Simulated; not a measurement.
Records of electronic-structure calculations.

```cif
data_sc
_symmetry_space_group_name_H-M 'P 1'
_symmetry_Int_Tables_number 1
_cell_length_a 7.5000
_cell_length_b 7.5000
_cell_length_c 2.9961
_cell_angle_alpha 90.000
_cell_angle_beta 90.000
_cell_angle_gamma 90.000
_cell_volume 168.53
loop_
_atom_site_label
_atom_site_type_symbol
_atom_site_fract_x
_atom_site_fract_y
_atom_site_fract_z
_atom_site_occupancy
Sc1 Sc 0.50000 0.50000 0.00000 1
_calc_subject 'Stretching the linear Sc chain'
_calc_method 'DFT RPBE, plane waves, PAW; relaxation of a chain's period (and 1 further level or step)'
_calc_program 'unnamed code'
_calc_settings_of_one_run 'cutoff 420 eV, 1×1×26 k-mesh, Fermi-Dirac occupations, smearing width 0.05 eV, collinear spin, starting moments 1 μB'
_calc_cost '10 runs, 7.3 min in all on 4 threads of Arm Neoverse N1, shared host (the runs of this entry)'
_calc_notes 'The run is spin-polarised, with a total moment of 1.72 μB a cell (absolute 1.72). Values taken over the cell’s volume include its vacuum. No search over magnetic orders was made; another may lie lower. For the perfect chain only parallel moments were started; its antiparallel and spiral orders were not tested. The lead’s cell of one atom keeps the chain straight and evenly spaced; a zigzag or dimerised form may lie lower.'
_calc_relaxed_cell_length '2.996 Å'
_calc_conductance_at_period_x_0p88 '4.00 G₀'
_calc_conductance_at_period_x_1p0 '2.62 G₀'
_calc_conductance_at_period_x_1p13 '2.59 G₀'
_calc_conductance_at_period_x_1p3 '1.50 G₀'
_calc_absolute_moment_at_period_x_0p88 '0 μB'
_calc_absolute_moment_at_period_x_1p0 '1.74 μB'
_calc_absolute_moment_at_period_x_1p3 '1.45 μB'
```

[Logs are printed without paths, hosts, clocks, repeated set-up lines and the standing remarks that a program may print on its own settings, such as how far it seeks lower states.]

[Hosts, paths, dates, database ids (printed as entryN), source tags and the programs' standing remarks are cut or masked in the printed files.]
